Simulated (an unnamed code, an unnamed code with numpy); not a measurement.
## CaO: Seebeck coefficient, 900 K against p-type doping, fitted and tested on a withheld row

System: CaO, 1 Ca and 1 O in the cell, space group Fm-3m. Cell as run: a = 3.391, b = 3.391, c = 3.391 Å, angles 60.0, 60.0, 60.0°, 2 atoms. From the study “CaO: band edges, effective masses and transport”.

Method: DFT r2SCAN, scalar-relativistic, plane waves, PAW; PAW set soft_1 (unnamed code). Settings shared by all rows: cutoff 600 eV. Semilocal functionals usually give gaps that are too small, and light masses that are too light along with them. Without spin–orbit coupling the valence top is threefold; the coupling would split off one band and change the heavy-hole masses.

Boltzmann transport in rigid bands with a constant relaxation time, without phonon drag. Mean of the diagonal.

Computed values, one withheld:

| p-type doping (cm⁻³) | Seebeck coefficient, 900 K (μV/K) |
| --- | --- |
| 1.000e17 | 1020.6 |
| 1.000e18 | 822.2 |
| 3.000e18 | ? |
| 1.000e19 | 623.9 |
| 3.000e19 | 529.5 |
| 1.000e20 | 426.6 |
| 3.000e20 | 334.3 |
| 1.000e21 | 238.8 |

Choose a law, fit it, and give the withheld Seebeck coefficient, 900 K (p-type doping = 3.000e18 cm⁻³).

**Law.** For a non-degenerate semiconductor the Seebeck coefficient moves by (k/e) ln 10 = 198 μV/K for each decade of carriers, a straight line in log10 n. Only rows with |S| over 200 μV/K (a picked bound, near the onset of degeneracy) and past any maximum of |S| are used. In symbols, S = c0 + c1 log10 n, with Seebeck coefficient, 900 K in μV/K.

**Fit.** Least squares on 7 rows: the means are 19.2791 for log10 n and 570.843 for the value; the sums about the means are Sxx = 11.8636 and Sxy = -2328.29. So c1 = Sxy/Sxx = -196.255 and c0 = 570.843 − c1 × 19.2791 = 4354.47.

| p-type doping (cm⁻³) | log10 n | computed | fit | computed − fit |
| --- | --- | --- | --- | --- |
| 1.000e17 | 17 | 1020.6 | 1018.14 | 2.46 |
| 1.000e18 | 18 | 822.2 | 821.88 | 0.32 |
| 1.000e19 | 19 | 623.9 | 625.63 | -1.73 |
| 3.000e19 | 19.477 | 529.5 | 532.01 | -2.51 |
| 1.000e20 | 20 | 426.6 | 429.37 | -2.77 |
| 3.000e20 | 20.477 | 334.3 | 335.76 | -1.46 |
| 1.000e21 | 21 | 238.8 | 233.12 | 5.68 |

The slope is -196 μV/K a decade, 99 % of the non-degenerate 198.

**Prediction.** At p-type doping = 3.000e18 cm⁻³, log10 n = 18.477, so the law predicts 728.27 μV/K. The computed value is 727.6 μV/K, 0.67 below the prediction (0.1 % of it). The row lies between fitted rows, so this is an interpolation. The miss is smaller than the rms residual of the fit, 2.87.

Wall times in the study that this comes from, which may hold more runs than are used here (unnamed code, r2SCAN, CaO, 2 atoms, cutoff 600 eV), all on 4 threads of Intel Xeon at 2.50GHz (Skylake/Cascade Lake), shared host:

| run | k-mesh | dense mesh | runs | wall time |
| --- | --- | --- | --- | --- |
| SCF | 6×6×6 | – | 1 | 1.5 s |
| cell relaxation | 8×8×8 | – | 2 | 4.1 to 8.5 s each |
| SCF, dense-mesh levels and bands, from a saved state | 8×8×8 | 18×18×18 | 1 | 4.5 s |
| SCF and states at listed k-points, from a saved state | 8×8×8 | – | 1 | 3.8 s |

Each time is that of one step. Some steps read the files of earlier runs, which need not all be listed here.

[Hosts, paths, dates, database ids (printed as entryN), source tags and the programs' standing remarks are cut or masked in the printed files.]
